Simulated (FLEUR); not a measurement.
# Magnetic state of KMnF3 from several starts

Aim: find out whether KMnF3 carries moments, and which collinear order costs least.

Calculated with FLEUR MaX-R8.1; LDA (VWN) with U = 4.9 eV, J = 0.9 eV on Mn d; all-electron FLAPW, Dirac cores, scalar-relativistic bands.

**1. Starting point**

Symmetry: Pm-3m, No. 221, cubic system. Conventional cell: a = 4.189 Å, b = 4.189 Å, c = 4.189 Å, α = 90.00°, β = 90.00°, γ = 90.00°. Nearest to K lie 12 F at 2.96 Å. Nearest to Mn lie 6 F at 2.09 Å. Nearest to F lie 2 Mn at 2.09 Å and 4 K at 2.96 Å. Farther neighbours and most contacts between anions are not listed.

Coordinates:

```cif
data_structure
_symmetry_space_group_name_H-M 'Pm-3m'
_symmetry_Int_Tables_number 221
_cell_length_a 4.1893
_cell_length_b 4.1893
_cell_length_c 4.1893
_cell_angle_alpha 90.000
_cell_angle_beta 90.000
_cell_angle_gamma 90.000
_cell_volume 73.52
loop_
_atom_site_label
_atom_site_type_symbol
_atom_site_symmetry_multiplicity
_atom_site_Wyckoff_symbol
_atom_site_fract_x
_atom_site_fract_y
_atom_site_fract_z
_atom_site_occupancy
K1 K 1 b 0.50000 0.50000 0.50000 1
Mn1 Mn 1 a 0.00000 0.00000 0.00000 1
F1 F 3 d 0.50000 0.00000 0.00000 1
```

**2. Order 1, typed as ferro +**

The parallel start is the test of whether parallel moments hold. The U counters the self-interaction that shrinks the moments of a localised shell.

inpgen writes inp.xml from crystal.txt; cutoffs, mixing, functional, smearing and local orbitals are then set in the file. The k list default-1 (kpts.xml, not shown) is a Γ-centred 6×6×6 mesh; where the ranks do not divide the number of points, some are split in two of half the weight.

Input file inp.xml:

```
<?xml version="1.0" encoding="UTF-8" standalone="no"?>
<fleurInput fleurInputVersion="0.39">
   <comment>
      KMnF3
   </comment>
   <calculationSetup>
      <cutoffs Kmax="4.32" Gmax="13.0" GmaxXC="13.0" numbands="0"/>
      <scfLoop itmax="130" minDistance="0.0001" maxIterBroyd="15" imix="Anderson" alpha="0.05" precondParam="0.0" spinf="2.0" sdNocoIR="T"/>
      <coreElectrons ctail="T" frcor="F" kcrel="0" coretail_lmax="0"/>
      <xcFunctional name="vwn" relativisticCorrections="F"/>
      <magnetism jspins="2"/>
      <soc l_soc="F" theta="0.0" phi="0.0" spav="F"/>
      <expertModes spex="0" secvar="F"/>
      <geometryOptimization l_f="F" forcealpha="1.0" forcemix="BFGS" epsdisp="0.00001" epsforce="0.00001"/>
      <ldaU l_linMix="F" mixParam="0.05" spinf="1.0"/>
   </calculationSetup>
   <cell>
      <bzIntegration valenceElectrons="45.0" mode="hist" fermiSmearingEnergy="0.00293995">
         <kPointListSelection listName="default-1"/>
         <xi:include xmlns:xi="http://www.w3.org/2001/XInclude" href="kpts.xml"> </xi:include>
      </bzIntegration>
      <xi:include xmlns:xi="http://www.w3.org/2001/XInclude" href="sym.xml"> </xi:include>
      <bulkLattice scale="1.0">
         <bravaisMatrix>
            <row-1>    7.9166296537867797     0.0000000000000000     0.0000000000000000</row-1>
            <row-2>    0.0000000000000000     7.9166296537867797     0.0000000000000000</row-2>
            <row-3>    0.0000000000000000     0.0000000000000000     7.9166296537867797</row-3>
         </bravaisMatrix>
      </bulkLattice>
   </cell>
   <atomSpecies>
      <species name="Potassium (K)" element="K" atomicNumber="19">
         <mtSphere radius="2.8" gridPoints="925" logIncrement="0.013"/>
         <atomicCutoffs lmax="10" lnonsphr="8"/>
         <electronConfig flipSpins="F">
            <coreConfig>(1s1/2) (2s1/2) (2p1/2) (2p3/2)</coreConfig>
            <valenceConfig>(3s1/2) (3p1/2) (3p3/2) (4s1/2)</valenceConfig>
            <stateOccupation state="(4s1/2)" spinUp="0.500000" spinDown="0.500000"/>
         </electronConfig>
         <energyParameters s="4" p="4" d="3" f="4"/>
         <lo type="SCLO" l="0" n="3" eDeriv="0"/>
         <lo type="SCLO" l="1" n="3" eDeriv="0"/>
      </species>
      <species name="Manganese 4.502" element="Mn" atomicNumber="25">
         <mtSphere radius="2.47" gridPoints="817" logIncrement="0.015"/>
         <atomicCutoffs lmax="10" lnonsphr="8"/>
         <electronConfig flipSpins="F">
            <coreConfig>(1s1/2) (2s1/2) (2p1/2) (2p3/2)</coreConfig>
            <valenceConfig>(3s1/2) (3p1/2) (3p3/2) (4s1/2) (3d3/2) (3d5/2)</valenceConfig>
            <stateOccupation state="(3d3/2)" spinUp="1.751" spinDown="0.249"/>
            <stateOccupation state="(3d5/2)" spinUp="3.0" spinDown="0.0"/>
         </electronConfig>
         <energyParameters s="4" p="4" d="3" f="4"/>
         <ldaU l="2" U="4.9" J="0.9" l_amf="F"/>
         <lo type="SCLO" l="0" n="3" eDeriv="0"/>
         <lo type="SCLO" l="1" n="3" eDeriv="0"/>
      </species>
      <species name="Fluorine (F)" element="F" atomicNumber="9">
         <mtSphere radius="1.39" gridPoints="461" logIncrement="0.023"/>
         <atomicCutoffs lmax="6" lnonsphr="4"/>
         <electronConfig flipSpins="F">
            <coreConfig>(1s1/2)</coreConfig>
            <valenceConfig>(2s1/2) (2p1/2) (2p3/2)</valenceConfig>
            <stateOccupation state="(2p1/2)" spinUp="0.833333" spinDown="0.833333"/>
            <stateOccupation state="(2p3/2)" spinUp="1.666667" spinDown="1.666667"/>
         </electronConfig>
         <energyParameters s="2" p="2" d="3" f="4"/>
      </species>
   </atomSpecies>
   <atomGroups>
      <atomGroup species="Potassium (K)">
         <relPos label="                   1">1.000/2.000 1.000/2.000 1.000/2.000</relPos>
         <force calculate="T" relaxXYZ="TTT"/>
      </atomGroup>
      <atomGroup species="Manganese 4.502">
         <relPos label="                   2">.0000000000 .0000000000 .0000000000</relPos>
         <force calculate="T" relaxXYZ="TTT"/>
      </atomGroup>
      <atomGroup species="Fluorine (F)">
         <relPos label="                   3">1.000/2.000 .0000000000 .0000000000</relPos>
         <relPos label="                   4">.0000000000 1.000/2.000 .0000000000</relPos>
         <relPos label="                   5">.0000000000 .0000000000 1.000/2.000</relPos>
         <force calculate="T" relaxXYZ="TTT"/>
      </atomGroup>
   </atomGroups>
   <output dos="F" band="F" slice="F">
      <bandDOS minEnergy="-.5*Htr" maxEnergy="0.5*Htr" sigma="0.015" storeEVData="T"/>
      <plotting iplot="0" polar="F">
         <plot TwoD="T" vec1="  1.0  0.0  0.0" vec2="  0.0  1.0  0.0" vec3="  0.0  0.0  1.0" zero="  0.0  0.0  0.0" file="plot"/>
      </plotting>
      <moessbauerParams electricFieldGradient="F" isomerShift="F" coreHyperfine="F" valenceHyperfine="F"/>
   </output>
</fleurInput>
```

Input file crystal.txt:

```
KMnF3
&input film=F cartesian=F /
4.18930000000  0.00000000000  0.00000000000
0.00000000000  4.18930000000  0.00000000000
0.00000000000  0.00000000000  4.18930000000
1.8897261246
1.0 1.0 1.0

5
19 0.50000000000  0.50000000000  0.50000000000
25 0.00000000000  0.00000000000  0.00000000000 : 4.502
9 0.50000000000  0.00000000000  0.00000000000
9 0.00000000000  0.50000000000  0.00000000000
9 0.00000000000  0.00000000000  0.50000000000

&kpt div1=6 div2=6 div3=6 gamma=T /
```

Command:

```sh
$ OMP_NUM_THREADS=1 inpgen -f crystal.txt > inpgen.log  # inp.xml is then edited as shown
$ OMP_NUM_THREADS=1 mpirun -n 4 fleur_MPI > fleur.log
```

The program printed:

```text
Welcome to FLEUR        (www.flapw.de)
      MaX-Release 8.1          (www.max-centre.eu)

 ========== k-point set info ==========
 Selected k-point list: default-1
 k-point list type: mesh
 6 x 6 x 6
 Number of k points: 20

 ------------Calculation Setup---------------------------
 Number of MPI-tasks      :            4
 Number of PE/node        :            4
 Number of OMP-threads    :            1
 k-points in parallel     :            4
 pe's per k-point         :            1
 No of k-point loops      :            5
 Eigenvalue solver        :       lapack
 Number of basis functions:          721
 Approximate size of matrices (H+S) per k-point:         0.008 GB
 --------------------------------------------------------
 no density matrix found ... skipping LDA+U
 Reset of history
 Iteration:     1   Distance:      12.47199683 me/bohr^3
 Iteration:     2   Distance:      11.23499163 me/bohr^3
 Iteration:     3   Distance:       9.88751525 me/bohr^3
 Iteration:     4   Distance:       5.68774327 me/bohr^3
 Iteration:     5   Distance:       4.43206703 me/bohr^3
 Iteration:     6   Distance:       1.54651342 me/bohr^3
 Iteration:     7   Distance:       0.38604102 me/bohr^3
 Iteration:     8   Distance:       0.71505024 me/bohr^3
 Iteration:     9   Distance:       0.05110708 me/bohr^3
 Iteration:    10   Distance:       0.04840215 me/bohr^3
 Iteration:    11   Distance:       0.01436548 me/bohr^3
 Iteration:    12   Distance:       0.02031225 me/bohr^3
 Iteration:    13   Distance:       0.00262972 me/bohr^3
 Iteration:    14   Distance:       0.00033152 me/bohr^3
 Iteration:    15   Distance:       0.00030646 me/bohr^3
 Iteration:    16   Distance:       0.00003049 me/bohr^3

 ********************************************************************
 Run finished successfully
 Stop message:
   all done
 ********************************************************************

--- out.xml (last complete iteration) ---
<iteration numberForCurrentRun="   16" overallNumber="   16">
         [... left out ...]
         <bandgap value="2.3340680764" units="eV"/>
         <sumValenceSingleParticleEnergies value="-21.3729245922" units="Htr"/>
         <FermiEnergy value="0.1781543528" units="Htr"/>
         <valenceDensity>
            <mtCharges spin="1">
               <mtCharge atomType="1" total="3.9599541" s="1.0038471" p="2.9210786" d="0.0271894" f="0.0056208"/>
               <mtCharge atomType="2" total="9.2484918" s="1.1300771" p="3.1632111" d="4.8840158" f="0.0467629"/>
               <mtCharge atomType="3" total="2.8186417" s="0.8002097" p="2.0163598" d="0.0017662" f="0.0002529"/>
            </mtCharges>
            <mtCharges spin="2">
               <mtCharge atomType="1" total="3.9598695" s="1.0041530" p="2.9212071" d="0.0270086" f="0.0054364"/>
               <mtCharge atomType="2" total="4.5443660" s="1.1038481" p="3.1385726" d="0.2331259" f="0.0449104"/>
               <mtCharge atomType="3" total="2.7725760" s="0.7953469" p="1.9769418" d="0.0002152" f="0.0000573"/>
            </mtCharges>
            <spinDependentCharge spin="1" total="25.0000000" interstitial="3.3356291" mtSpheres="21.6643709"/>
            <spinDependentCharge spin="2" total="20.0000000" interstitial="3.1780365" mtSpheres="16.8219635"/>
            <totalCharge value="45.0000000000"/>
         </valenceDensity>
         [... left out ...]
         <allElectronCharges>
            <spinDependentCharge spin="1" total="38.0000000" interstitial="3.3356288" mtSpheres="34.6643712"/>
            <spinDependentCharge spin="2" total="33.0000000" interstitial="3.1780362" mtSpheres="29.8219638"/>
            <totalCharge value="70.9999999959"/>
         </allElectronCharges>
         <magneticMomentsInMTSpheres units="muBohr">
            <globalMagMoment atomType="1" vec="0.00000   0.00000   0.00008"/>
            <localMagMoment atomType="1" vec="0.00000   0.00000   0.00008"/>
            <globalMagMoment atomType="2" vec="0.00000   0.00000   4.70413"/>
            <localMagMoment atomType="2" vec="0.00000   0.00000   4.70413"/>
            <globalMagMoment atomType="3" vec="0.00000   0.00000   0.04607"/>
            <localMagMoment atomType="3" vec="0.00000   0.00000   0.04607"/>
         </magneticMomentsInMTSpheres>
         <moessbauerParams unitsHFF="kG" unitsIS="e/bohr^3" unitsEFG="Htr/bohr^2">
         </moessbauerParams>
         <totalEnergy value="    -2055.3557025927" units="Htr">
            <sumOfEigenvalues value="    -1165.1498320767">
               <coreElectrons value="-1143.7769074845"/>
               <valenceElectrons value="-21.3729245922"/>
            </sumOfEigenvalues>
            <densityCoulombPotentialIntegral value="-3088.8823729372"/>
            <densityEffectivePotentialIntegral value="-3236.5303218225"/>
            <chargeDenXCDenIntegral value="-111.6863336829"/>
            <FockExchangeEnergyValence value="0.0000000000"/>
            <FockExchangeEnergyCore value="0.0000000000"/>
            <atomTypeDependentContributions atomType="1">
               <electronNucleiInteractionDifferentMTs value="713.3512004476"/>
               <MadelungTerm value="-6.1812588978"/>
            </atomTypeDependentContributions>
            <atomTypeDependentContributions atomType="2">
               <electronNucleiInteractionDifferentMTs value="1379.4664071358"/>
               <MadelungTerm value="-8.6705640290"/>
            </atomTypeDependentContributions>
            <atomTypeDependentContributions atomType="3">
               <electronNucleiInteractionDifferentMTs value="347.6247853501"/>
               <MadelungTerm value="-15.6664599175"/>
            </atomTypeDependentContributions>
            <dftUCorrection value="-0.3520035908"/>
            <tkbTimesEntropy value="0.0000000000"/>
            <freeEnergy value="-2055.3557025927"/>
            <extrapolationTo0K value="-2055.3557025927"/>
         </totalEnergy>
         <ldaUDensityMatrix>
            <densityMatrixFor spin="1" atomType="2" uIndex="1" l="2" U="4.90000000" J="0.90000000">
               (+0.98157,+0.00000) (+0.00000,+0.00000) (+0.00000,+0.00000) (+0.00000,+0.00000) (+0.02383,+0.00000)
               (+0.00000,+0.00000) (+0.95774,+0.00000) (+0.00000,+0.00000) (+0.00000,+0.00000) (+0.00000,+0.00000)
               (+0.00000,+0.00000) (+0.00000,+0.00000) (+1.00540,+0.00000) (+0.00000,+0.00000) (+0.00000,+0.00000)
               (+0.00000,+0.00000) (+0.00000,+0.00000) (+0.00000,+0.00000) (+0.95774,+0.00000) (+0.00000,+0.00000)
               (+0.02383,+0.00000) (+0.00000,+0.00000) (+0.00000,+0.00000) (+0.00000,+0.00000) (+0.98157,+0.00000)
            </densityMatrixFor>
            <densityMatrixFor spin="2" atomType="2" uIndex="1" l="2" U="4.90000000" J="0.90000000">
               (+0.05299,+0.00000) (+0.00000,+0.00000) (+0.00000,+0.00000) (+0.00000,+0.00000) (+0.03183,+0.00000)
               (+0.00000,+0.00000) (+0.02116,+0.00000) (+0.00000,+0.00000) (+0.00000,+0.00000) (+0.00000,+0.00000)
               (+0.00000,+0.00000) (+0.00000,+0.00000) (+0.08483,+0.00000) (+0.00000,+0.00000) (+0.00000,+0.00000)
               (+0.00000,+0.00000) (+0.00000,+0.00000) (+0.00000,+0.00000) (+0.02116,+0.00000) (+0.00000,+0.00000)
               (+0.03183,+0.00000) (+0.00000,+0.00000) (+0.00000,+0.00000) (+0.00000,+0.00000) (+0.05299,+0.00000)
            </densityMatrixFor>
         </ldaUDensityMatrix>
         <ldaUDensityMatrixConvergence>
            <distance spin="1" distance="0.000001"/>
            <distance spin="2" distance="0.000001"/>
         </ldaUDensityMatrixConvergence>
         <densityConvergence units="me/bohr^3">
            <chargeDensity spin="1" distance="0.0000234924"/>
            <chargeDensity spin="2" distance="0.0000148229"/>
            <overallChargeDensity distance="0.0000247669"/>
            <spinDensity distance="0.0000304929"/>
         </densityConvergence>
      </iteration>
```

The job ended after 44 s (4 MPI ranks of Arm Neoverse V1, shared host; peak memory 0.3 GiB).

Spin moment in the muffin-tin sphere by atom:

| atom | spin moment in the muffin-tin sphere (μB) |
| --- | --- |
| K1 | 0.00 |
| Mn2 | 4.70 |
| F3 | 0.05 |
| F4 | 0.05 |
| F5 | 0.05 |

This step gave:

```
free energy                                                       : -55929.0779 eV
program's band gap on this mesh (in a metal only a level spacing) : 2.334 eV
magnetization                                                     : 5 μB
final state                                                       : ferromagnetic
```

After 16 cycles the largest moment stands at 4.70 μB.

(Continued in part 2 of 3.)

[Logs and program files are shortened in this print: banners, set-up blocks, solver, clock and traceback lines can be left out without a mark of their own.]

[Logs are printed without paths, hosts, clocks, repeated set-up lines and the standing remarks that a program may print on its own settings, such as how far it seeks lower states.]

[Hosts, paths, dates, database ids (printed as entryN), source tags and the programs' standing remarks are cut or masked in the printed files.]

[Where a cell is said to come from a database of computed structures, the database is the Materials Project.]
